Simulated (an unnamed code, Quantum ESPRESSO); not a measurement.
# HfO2(111): the 4πα/A, ions held at a withheld member of a series

How the rows were computed: Quantum ESPRESSO 7.5, PBE, GBRV ultrasoft. Free-standing symmetric slabs with 16 Å of vacuum in the starting cell; all atoms relax without a field to tight forces. A sawtooth field of 0.1 V/Å with dipole correction is then applied with the ions held (f1) and with the ions free (r1). Fixed occupations. The slabs take the lattice constants of the bulk relaxed by the same program. The series steps the number of trilayers.

```
number of trilayers  4πα/A, ions held (Å)
        2 trilayers                 5.187
        3 trilayers                 7.563
        5 trilayers                12.296
        6 trilayers                14.689
        7 trilayers                17.052
```

To predict: What is the 4πα/A, ions held at 4 trilayers?

**Fit.** The rows at 3 trilayers and 5 trilayers give a slope of (12.296 − (7.563))/(5 − (3)) = 2.366, so a straight line gives 9.929 Å. A parabola through these and the row at 2 trilayers gives 9.933 Å.

**The withheld run.** 9.933 Å. The line misses by −0.004 and the parabola by 0.000 Å. Both misses are under 5 % of the step from the nearer row.

Caveats: Surface layers answer otherwise than the interior, so permittivities come from the slope against thickness; semilocal gaps overscreen; 1×1 cells forbid distortions that need a larger cell.

Measured cost of this study's runs, whether or not they are used above (PBE, HfO2, 6 to 21 atoms), all on 8 MPI ranks of Arm Neoverse N1, shared host:

| program | run | k-mesh | cutoff | runs | wall time |
| --- | --- | --- | --- | --- | --- |
| Quantum ESPRESSO's pw.x | relaxation of atoms | 6×6×1 | 40 Ry | 12 | 2.2 to 27 min each |
| Quantum ESPRESSO's pw.x | SCF | 6×6×1 | 40 Ry | 12 | 27 s to 4.6 min each |
| Quantum ESPRESSO's pp.x | post-processing | – | – | 18 | 1.3 to 1.6 s each |

Each time is that of one step. Some steps read the files of earlier runs, which need not all be listed here.

[Logs are printed without paths, hosts, clocks, repeated set-up lines and the standing remarks that a program may print on its own settings, such as how far it seeks lower states.]
